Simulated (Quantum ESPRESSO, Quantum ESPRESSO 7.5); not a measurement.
**ordered Mg(1-x)Ca(x)O in the cubic cell: a series in the share x of Ca**

Aim: how the results for ordered Mg(1-x)Ca(x)O in the cubic cell change with the share x of Ca.

Method: plane-wave DFT, LDA, GBRV ultrasoft pseudopotentials, in Quantum ESPRESSO 7.5.

This is a report of a sequence of runs, with most program output left out.

## Step 1: The starting structure

The structure is cubic, space group Fm-3m (No. 225). The conventional cell has a = 4.183 Å, b = 4.183 Å, c = 4.183 Å, α = 90.00°, β = 90.00°, γ = 90.00°. Mg has 6 O at 2.09 Å nearest. Nearest to O lie 6 Mg at 2.09 Å. Farther neighbours and most contacts between anions are not listed.

Set-up: Conventional cubic cells; the three axes and the atoms relax, the angles stay right. pwcond (ikind = 0) gives the complex bands along [001] at three points across. Fixed occupations.

## Step 2: Relaxing cell and ions, 0

What the set-up leaves free in this member is relaxed.

File m0.relax.in:

```
&control
  prefix = 'm0.relax'
  outdir = './out'
  pseudo_dir = './pseudo'
  nstep = 60
  forc_conv_thr = 0.0004
  calculation = 'vc-relax'
/
&system
  ibrav = 0
  nat = 8
  ntyp = 2
  ecutwfc = 50
  ecutrho = 250
  occupations = 'fixed'
/
&electrons
  conv_thr = 1e-10
  mixing_beta = 0.6
  electron_maxstep = 120
/
&ions
/
&cell
  cell_dofree = 'xyz'
  press_conv_thr = 0.3
/
ATOMIC_SPECIES
  Mg  24.3050  mg_lda_v1.4.uspp.F.UPF
  O   15.9990  o_lda_v1.2.uspp.F.UPF
CELL_PARAMETERS angstrom
  4.18332000000000 0.00000000000000 0.00000000000000
  0.00000000000000 4.18332000000000 0.00000000000000
  0.00000000000000 0.00000000000000 4.18332000000000
ATOMIC_POSITIONS crystal
  Mg  0.000000000000 0.000000000000 0.000000000000
  Mg  0.500000000000 0.500000000000 0.000000000000
  Mg  0.500000000000 0.000000000000 0.500000000000
  Mg  0.000000000000 0.500000000000 0.500000000000
  O   0.500000000000 0.000000000000 0.000000000000
  O   0.000000000000 0.500000000000 0.000000000000
  O   0.000000000000 0.000000000000 0.500000000000
  O   0.500000000000 0.500000000000 0.500000000000
K_POINTS automatic
  4 4 4 0 0 0
```

Launch:

```
> OMP_NUM_THREADS=1 mpirun -n 4 pw.x -nk 4 -in m0.relax.in > m0.relax.out
```

The job ended after 18 s (4 MPI ranks of Intel Xeon Platinum 8375C at 2.90GHz (Ice Lake), shared host; peak memory 0.43 GiB).

Relaxation path:

```tsv
step	energy less that of the first step (eV)	largest force (eV/Å)	volume (Å³)
1	0.0000	0.0000	73.21
2	-0.0092	0.0000	72.21
3	-0.0094	0.0000	72.04
4	-0.0066	0.0000	72.04
```

```tsv
conventional cell, symmetrised	before	after	change
a (Å)	4.183	4.161	-0.5 %
b (Å)	4.183	4.161	-0.5 %
c (Å)	4.183	4.161	-0.5 %
volume (Å³/atom)	9.15	9.01	-1.6 %
```

 The last row is no step: it is a fresh SCF in the final cell with a new plane-wave basis, +3 meV from the row before.

Read from the output:

```
free energy                    : -8578.3685 eV
valence top, on the run's zero : 7.910 eV
```

## Step 3: Self-consistent run, 0

The self-consistent run of this member.

File m0.scf.in:

```
&control
  prefix = 'm0.scf'
  outdir = './out'
  pseudo_dir = './pseudo'
  calculation = 'scf'
  tprnfor = .true.
/
&system
  ibrav = 0
  nat = 8
  ntyp = 2
  ecutwfc = 40
  ecutrho = 200
  occupations = 'fixed'
  nbnd = 36
/
&electrons
  conv_thr = 1e-09
  mixing_beta = 0.6
  electron_maxstep = 120
/
ATOMIC_SPECIES
  Mg  24.3050  mg_lda_v1.4.uspp.F.UPF
  O   15.9990  o_lda_v1.2.uspp.F.UPF
CELL_PARAMETERS angstrom
  4.16102977200000 0.00000000000000 0.00000000000000
  0.00000000000000 4.16102977200000 0.00000000000000
  0.00000000000000 0.00000000000000 4.16102977200000
ATOMIC_POSITIONS crystal
  Mg  0.000000000000 0.000000000000 0.000000000000
  Mg  0.500000000000 0.500000000000 0.000000000000
  Mg  0.500000000000 0.000000000000 0.500000000000
  Mg  0.000000000000 0.500000000000 0.500000000000
  O   0.500000000000 0.000000000000 0.000000000000
  O   0.000000000000 0.500000000000 0.000000000000
  O   0.000000000000 0.000000000000 0.500000000000
  O   0.500000000000 0.500000000000 0.500000000000
K_POINTS automatic
  6 6 6 0 0 0
```

Launch:

```
> OMP_NUM_THREADS=1 mpirun -n 4 pw.x -nk 4 -in m0.scf.in > m0.scf.out
```

It took 5.8 s on 4 MPI ranks; peak memory 0.36 GiB.

Numbers from this step:

```
free energy                          : -8578.3397 eV
valence top, on the run's zero       : 7.911 eV
conduction bottom, on the run's zero : 12.95 eV
gap by band count                    : 5.044 eV
```

## Step 4: Complex band structure, 0

pwcond with ikind = 0 solves for the decaying states at each energy.

File m0.cbs.in:

```
&inputcond
  outdir = './out'
  prefixl = 'm0.scf'
  band_file = 'm0.cbs'
  ikind = 0
  ewind = 4.0
  epsproj = 1e-05
  nz1 = 7
  energy0 = 6.4
  denergy = -0.2
/
3
  0.00000000 0.00000000 1.00000000
  0.50000000 0.00000000 1.00000000
  0.50000000 0.50000000 1.00000000
38
```

Launch:

```
> OMP_NUM_THREADS=1 mpirun -n 4 pwcond.x -in m0.cbs.in > m0.cbs.out
```

The job ended after 1.9 min (4 MPI ranks; peak memory 0.32 GiB).

K across = (0, 0) in the cell's reciprocal vectors; values within 0.0025 1/Å of each other count once, columns are sorted by size at each energy, a dash where no further value was kept. Table of Im kz of the slowest decaying states by energy, zero at the highest filled level of the SCF mesh:

```tsv
energy (eV)	decay 1 (Å⁻¹)	decay 2 (Å⁻¹)	decay 3 (Å⁻¹)
-1.00	0.28	0.391	1.03
-0.60	0.377	0.498	1.03
-0.20	0.442	0.564	1.02
0.00	0.017	0.467	0.589
0.40	0.195	0.43	0.508
0.80	0.26	0.539	0.577
1.20	0.301	0.562	0.673
1.40	0.316	0.571	0.684
1.80	0.336	0.586	0.697
2.20	0.346	0.596	0.705
2.60	0.348	0.602	0.71
2.80	0.345	0.604	0.711
3.20	0.334	0.605	0.712
3.60	0.313	0.602	0.709
4.00	0.28	0.597	0.704
4.20	0.258	0.593	0.7
4.60	0.196	0.583	0.692
5.00	0.063	0.57	0.68
5.40	0.554	0.666	0.834
5.60	0.545	0.659	0.823
6.00	0.524	0.641	0.799
6.40	0.498	0.62	0.774
```

K across = (1/2, 0) in the cell's reciprocal vectors; values within 0.0025 1/Å of each other count once, columns are sorted by size at each energy, a dash where no further value was kept. Im kz of the slowest decaying states against energy, zero at the highest filled level of the SCF mesh:

```tsv
energy (eV)	decay 1 (Å⁻¹)	decay 2 (Å⁻¹)	decay 3 (Å⁻¹)
-1.00	0.319	1.21	2.35
-0.60	0.136	0.22	1.12
-0.20	0.381	0.49	1.04
0.00	0.432	0.576	1.00
0.40	0.51	0.698	0.949
0.80	0.567	0.781	0.915
1.20	0.61	0.839	0.894
1.40	0.628	0.863	0.887
1.80	0.658	0.875	0.902
2.20	0.681	0.865	0.932
2.60	0.7	0.855	0.957
2.80	0.707	0.85	0.967
3.20	0.719	0.839	0.985
3.60	0.727	0.827	1.00
4.00	0.732	0.812	1.01
4.20	0.734	0.804	1.02
4.60	0.735	0.785	1.03
5.00	0.733	0.763	1.03
5.40	0.729	0.738	1.04
5.60	0.723	0.726	1.04
6.00	0.69	0.718	1.04
6.40	0.649	0.708	1.04
```

K across = (1/2, 1/2) in the cell's reciprocal vectors; values within 0.0025 1/Å of each other count once, columns are sorted by size at each energy, a dash where no further value was kept. Im kz of the slowest decaying states against energy, zero at the highest filled level of the SCF mesh:

```tsv
energy (eV)	decay 1 (Å⁻¹)	decay 2 (Å⁻¹)	decay 3 (Å⁻¹)
-1.00	1.49	1.60	2.44
-0.60	0.15	1.29	-
-0.20	0.315	1.54	1.76
0.00	0.366	1.52	1.94
0.40	0.442	1.49	2.10
0.80	0.498	1.46	2.12
1.20	0.54	1.43	2.13
1.40	0.557	1.42	2.14
1.80	0.585	1.39	2.05
2.20	0.606	1.36	1.94
2.60	0.62	1.34	1.88
2.80	0.625	1.32	1.85
3.20	0.63	1.30	1.81
3.60	0.63	1.27	1.77
4.00	0.625	1.25	1.73
4.20	0.62	1.24	1.71
4.60	0.608	1.21	1.68
5.00	0.59	1.19	1.65
5.40	0.566	1.17	1.62
5.60	0.552	1.15	1.60
6.00	0.518	1.13	1.57
6.40	0.476	1.10	1.54
```

## Step 5: Variable-cell relaxation, 0.25

System of this step: Mg(1-x)Ca(x)O, x = 1/4, cubic cell. It takes space group Pm-3m (No. 221, cubic). Conventional cell: a = 4.326 Å, b = 4.326 Å, c = 4.326 Å, α = 90.00°, β = 90.00°, γ = 90.00°. Nearest to Ca lie 6 O at 2.16 Å. Nearest to Mg lie 6 O at 2.16 Å. Nearest to O lie 2 Ca at 2.16 Å and 4 Mg at 2.16 Å. O has 6 Mg at 2.16 Å nearest. Farther neighbours and most contacts between anions are not listed.

File m1.relax.in:

```
&control
  prefix = 'm1.relax'
  outdir = './out'
  pseudo_dir = './pseudo'
  nstep = 60
  forc_conv_thr = 0.0004
  calculation = 'vc-relax'
/
&system
  ibrav = 0
  nat = 8
  ntyp = 3
  ecutwfc = 50
  ecutrho = 250
  occupations = 'fixed'
/
&electrons
  conv_thr = 1e-10
  mixing_beta = 0.6
  electron_maxstep = 120
/
&ions
/
&cell
  cell_dofree = 'xyz'
  press_conv_thr = 0.3
/
ATOMIC_SPECIES
  Ca  40.0780  ca_lda_v1.uspp.F.UPF
  Mg  24.3050  mg_lda_v1.4.uspp.F.UPF
  O   15.9990  o_lda_v1.2.uspp.F.UPF
CELL_PARAMETERS angstrom
  4.32571000000000 0.00000000000000 0.00000000000000
  0.00000000000000 4.32571000000000 0.00000000000000
  0.00000000000000 0.00000000000000 4.32571000000000
ATOMIC_POSITIONS crystal
  Ca  0.000000000000 0.000000000000 0.000000000000
  Mg  0.500000000000 0.500000000000 0.000000000000
  Mg  0.500000000000 0.000000000000 0.500000000000
  Mg  0.000000000000 0.500000000000 0.500000000000
  O   0.500000000000 0.000000000000 0.000000000000
  O   0.000000000000 0.500000000000 0.000000000000
  O   0.000000000000 0.000000000000 0.500000000000
  O   0.500000000000 0.500000000000 0.500000000000
K_POINTS automatic
  4 4 4 0 0 0
```

Launch:

```
> OMP_NUM_THREADS=1 mpirun -n 4 pw.x -nk 4 -in m1.relax.in > m1.relax.out
```

Run time: 28 s. Hardware: 4 MPI ranks; peak memory 0.49 GiB; 1.9 min of CPU time.

The steps of the relaxation:

```tsv
step	energy less that of the first step (eV)	largest force (eV/Å)	volume (Å³)
1	0.0000	0.0000	80.94
2	-0.0083	0.0000	81.91
3	-0.0086	0.0000	82.12
4	-0.0104	0.0000	82.12
```

```tsv
conventional cell, symmetrised	before	after	change
a (Å)	4.326	4.347	+0.5 %
b (Å)	4.326	4.347	+0.5 %
c (Å)	4.326	4.347	+0.5 %
volume (Å³/atom)	10.12	10.26	+1.5 %
```

 The last row is no step: it is a fresh SCF in the final cell with a new plane-wave basis, -2 meV from the row before.

This step gave:

```
free energy                    : -7895.4487 eV
valence top, on the run's zero : 7.935 eV
```

## Step 6: Self-consistent run, 0.25

File m1.scf.in:

```
&control
  prefix = 'm1.scf'
  outdir = './out'
  pseudo_dir = './pseudo'
  calculation = 'scf'
  tprnfor = .true.
/
&system
  ibrav = 0
  nat = 8
  ntyp = 3
  ecutwfc = 40
  ecutrho = 200
  occupations = 'fixed'
  nbnd = 36
/
&electrons
  conv_thr = 1e-09
  mixing_beta = 0.6
  electron_maxstep = 120
/
ATOMIC_SPECIES
  Ca  40.0780  ca_lda_v1.uspp.F.UPF
  Mg  24.3050  mg_lda_v1.4.uspp.F.UPF
  O   15.9990  o_lda_v1.2.uspp.F.UPF
CELL_PARAMETERS angstrom
  4.34652348300000 0.00000000000000 0.00000000000000
  0.00000000000000 4.34652348300000 0.00000000000000
  0.00000000000000 0.00000000000000 4.34652348300000
ATOMIC_POSITIONS crystal
  Ca  0.000000000000 0.000000000000 0.000000000000
  Mg  0.500000000000 0.500000000000 0.000000000000
  Mg  0.500000000000 0.000000000000 0.500000000000
  Mg  0.000000000000 0.500000000000 0.500000000000
  O   0.500000000000 0.000000000000 0.000000000000
  O   0.000000000000 0.500000000000 0.000000000000
  O   0.000000000000 0.000000000000 0.500000000000
  O   0.500000000000 0.500000000000 0.500000000000
K_POINTS automatic
  6 6 6 0 0 0
```

Launch:

```
> OMP_NUM_THREADS=1 mpirun -n 4 pw.x -nk 4 -in m1.scf.in > m1.scf.out
```

The job ended after 8.1 s (4 MPI ranks; peak memory 0.39 GiB; 32 s of CPU time).

Read from the output:

| Quantity | Value |
| --- | --- |
| free energy | -7895.4222 eV |
| conduction bottom, on the run's zero | 11.71 eV |
| gap by band count | 3.777 eV |

## Step 7: Complex bands with pwcond.x, 0.25

File m1.cbs.in:

```
&inputcond
  outdir = './out'
  prefixl = 'm1.scf'
  band_file = 'm1.cbs'
  ikind = 0
  ewind = 4.0
  epsproj = 1e-05
  nz1 = 7
  energy0 = 6.4
  denergy = -0.2
/
3
  0.00000000 0.00000000 1.00000000
  0.50000000 0.00000000 1.00000000
  0.50000000 0.50000000 1.00000000
38
```

Launch:

```
> OMP_NUM_THREADS=1 mpirun -n 4 pwcond.x -in m1.cbs.in > m1.cbs.out
```

The job ended after 2.5 min (4 MPI ranks; peak memory 0.35 GiB).

K across = (0, 0) in the cell's reciprocal vectors; values within 0.0025 1/Å of each other count once, columns are sorted by size at each energy, a dash where no further value was kept. Table of Im kz of the slowest decaying states by energy, zero at the highest filled level of the SCF mesh:

```tsv
energy (eV)	decay 1 (Å⁻¹)	decay 2 (Å⁻¹)	decay 3 (Å⁻¹)
-1.00	0.459	0.742	0.87
-0.60	0.227	0.354	0.53
-0.20	0.16	0.315	0.456
0.00	0.014	0.345	0.496
0.40	0.174	0.388	0.437
0.80	0.231	0.418	0.491
1.20	0.264	0.438	0.511
1.40	0.275	0.446	0.517
1.80	0.286	0.458	0.52
2.20	0.283	0.467	0.517
2.60	0.267	0.474	0.508
2.80	0.253	0.477	0.501
3.20	0.208	0.481	0.485
3.60	0.122	0.462	0.484
4.00	0.434	0.486	0.618
4.20	0.417	0.486	0.61
4.60	0.377	0.484	0.59
5.00	0.326	0.481	0.567
5.40	0.257	0.475	0.487
5.60	0.21	0.4	0.471
6.00	0.46	0.49	0.617
6.40	0.443	0.45	0.585
```

## Step 8: Relaxing cell and ions, 0.75

System of this step: Mg(1-x)Ca(x)O, x = 3/4, cubic cell. It takes space group Pm-3m (No. 221, cubic). Conventional cell: a = 4.610 Å, b = 4.610 Å, c = 4.610 Å, α = 90.00°, β = 90.00°, γ = 90.00°. Nearest to Ca lie 6 O at 2.31 Å. Mg has 6 O at 2.31 Å nearest. Nearest to O lie 6 Ca at 2.31 Å. O has 4 Ca at 2.31 Å and 2 Mg at 2.31 Å nearest. Farther neighbours and most contacts between anions are not listed.

File m2.relax.in:

```
&control
  prefix = 'm2.relax'
  outdir = './out'
  pseudo_dir = './pseudo'
  nstep = 60
  forc_conv_thr = 0.0004
  calculation = 'vc-relax'
/
&system
  ibrav = 0
  nat = 8
  ntyp = 3
  ecutwfc = 50
  ecutrho = 250
  occupations = 'fixed'
/
&electrons
  conv_thr = 1e-10
  mixing_beta = 0.6
  electron_maxstep = 120
/
&ions
/
&cell
  cell_dofree = 'xyz'
  press_conv_thr = 0.3
/
ATOMIC_SPECIES
  Ca  40.0780  ca_lda_v1.uspp.F.UPF
  Mg  24.3050  mg_lda_v1.4.uspp.F.UPF
  O   15.9990  o_lda_v1.2.uspp.F.UPF
CELL_PARAMETERS angstrom
  4.61049000000000 0.00000000000000 0.00000000000000
  0.00000000000000 4.61049000000000 0.00000000000000
  0.00000000000000 0.00000000000000 4.61049000000000
ATOMIC_POSITIONS crystal
  Ca  0.000000000000 0.000000000000 0.000000000000
  Ca  0.500000000000 0.500000000000 0.000000000000
  Ca  0.500000000000 0.000000000000 0.500000000000
  Mg  0.000000000000 0.500000000000 0.500000000000
  O   0.500000000000 0.000000000000 0.000000000000
  O   0.000000000000 0.500000000000 0.000000000000
  O   0.000000000000 0.000000000000 0.500000000000
  O   0.500000000000 0.500000000000 0.500000000000
K_POINTS automatic
  4 4 4 0 0 0
```

Launch:

```
> OMP_NUM_THREADS=1 mpirun -n 4 pw.x -nk 4 -in m2.relax.in > m2.relax.out
```

It took 33 s on 4 MPI ranks; peak memory 0.53 GiB; 2.2 min of CPU time.

Little changed from the start: no atom moved by 0.005 Å and no cell edge by 0.1 %.

 The last row is no step: it is a fresh SCF in the final cell with a new plane-wave basis, +0 meV from the row before.

This step gave:

* free energy: -6532.1322 eV
* valence top, on the run's zero: 7.896 eV

## Step 9: SCF with pw.x, 0.75

File m2.scf.in:

```
&control
  prefix = 'm2.scf'
  outdir = './out'
  pseudo_dir = './pseudo'
  calculation = 'scf'
  tprnfor = .true.
/
&system
  ibrav = 0
  nat = 8
  ntyp = 3
  ecutwfc = 40
  ecutrho = 200
  occupations = 'fixed'
  nbnd = 36
/
&electrons
  conv_thr = 1e-09
  mixing_beta = 0.6
  electron_maxstep = 120
/
ATOMIC_SPECIES
  Ca  40.0780  ca_lda_v1.uspp.F.UPF
  Mg  24.3050  mg_lda_v1.4.uspp.F.UPF
  O   15.9990  o_lda_v1.2.uspp.F.UPF
CELL_PARAMETERS angstrom
  4.60895410900000 0.00000000000000 0.00000000000000
  0.00000000000000 4.60895410900000 0.00000000000000
  0.00000000000000 0.00000000000000 4.60895410900000
ATOMIC_POSITIONS crystal
  Ca  0.000000000000 0.000000000000 0.000000000000
  Ca  0.500000000000 0.500000000000 0.000000000000
  Ca  0.500000000000 0.000000000000 0.500000000000
  Mg  0.000000000000 0.500000000000 0.500000000000
  O   0.500000000000 0.000000000000 0.000000000000
  O   0.000000000000 0.500000000000 0.000000000000
  O   0.000000000000 0.000000000000 0.500000000000
  O   0.500000000000 0.500000000000 0.500000000000
K_POINTS automatic
  6 6 6 0 0 0
```

Launch:

```
> OMP_NUM_THREADS=1 mpirun -n 4 pw.x -nk 4 -in m2.scf.in > m2.scf.out
```

Run time: 11 s. Hardware: 4 MPI ranks; peak memory 0.42 GiB.

This step gave:

- free energy: -6532.1111 eV
- conduction bottom, on the run's zero: 11.60 eV
- gap by band count: 3.701 eV

## Step 10: Complex band structure, 0.75

File m2.cbs.in:

```
&inputcond
  outdir = './out'
  prefixl = 'm2.scf'
  band_file = 'm2.cbs'
  ikind = 0
  ewind = 4.0
  epsproj = 1e-05
  nz1 = 7
  energy0 = 6.4
  denergy = -0.2
/
3
  0.00000000 0.00000000 1.00000000
  0.50000000 0.00000000 1.00000000
  0.50000000 0.50000000 1.00000000
38
```

Launch:

```
> OMP_NUM_THREADS=1 mpirun -n 4 pwcond.x -in m2.cbs.in > m2.cbs.out
```

Run time: 3.3 min. Hardware: 4 MPI ranks; peak memory 0.38 GiB; 13 min of CPU time.

K across = (0, 0) in the cell's reciprocal vectors; values within 0.0025 1/Å of each other count once, columns are sorted by size at each energy, a dash where no further value was kept. Im kz of the slowest decaying states against energy, zero at the highest filled level of the SCF mesh:

```tsv
energy (eV)	decay 1 (Å⁻¹)	decay 2 (Å⁻¹)	decay 3 (Å⁻¹)
-1.00	0.2	0.534	0.741
-0.80	0.553	0.676	1.25
-0.60	0.527	0.568	1.23
-0.40	0.165	0.328	0.459
-0.20	0.138	0.233	0.245
0.00	0.008	0.21	0.28
0.20	0.125	0.257	0.305
0.40	0.171	0.293	0.344
0.60	0.202	0.322	0.367
0.80	0.226	0.346	0.387
1.00	0.244	0.366	0.404
1.20	0.257	0.383	0.415
1.40	0.267	0.398	0.415
1.60	0.274	0.411	0.439
1.80	0.278	0.406	0.423
2.00	0.279	0.397	0.433
2.20	0.276	0.386	0.441
2.40	0.27	0.372	0.449
2.60	0.261	0.356	0.455
2.80	0.246	0.336	0.461
3.00	0.227	0.313	0.465
3.20	0.199	0.286	0.464
3.40	0.16	0.254	0.462
3.60	0.096	0.213	0.412
3.80	0.159	0.307	0.456
4.00	0.064	0.125	0.452
4.20	0.448	0.477	0.575
4.40	0.443	0.477	0.573
4.60	0.438	0.476	0.57
4.80	0.102	0.432	0.475
5.00	0.173	0.426	0.472
5.20	0.199	0.419	0.47
5.40	0.203	0.411	0.466
5.60	0.191	0.403	0.462
5.80	0.16	0.394	0.457
6.00	0.075	0.097	0.384
6.20	0.107	0.373	0.437
6.40	0.121	0.362	0.404
```

[end of part 1 of 2]

[Logs are printed without paths, hosts, clocks, repeated set-up lines and the standing remarks that a program may print on its own settings, such as how far it seeks lower states.]

[Hosts, paths, dates, database ids (printed as entryN), source tags and the programs' standing remarks are cut or masked in the printed files.]

[Maps of the electrostatic potential energy from the unnamed code leave out the sawtooth potential of an applied field or a dipole correction, so their vacuum need not be flat; planar profiles and work functions include it.]
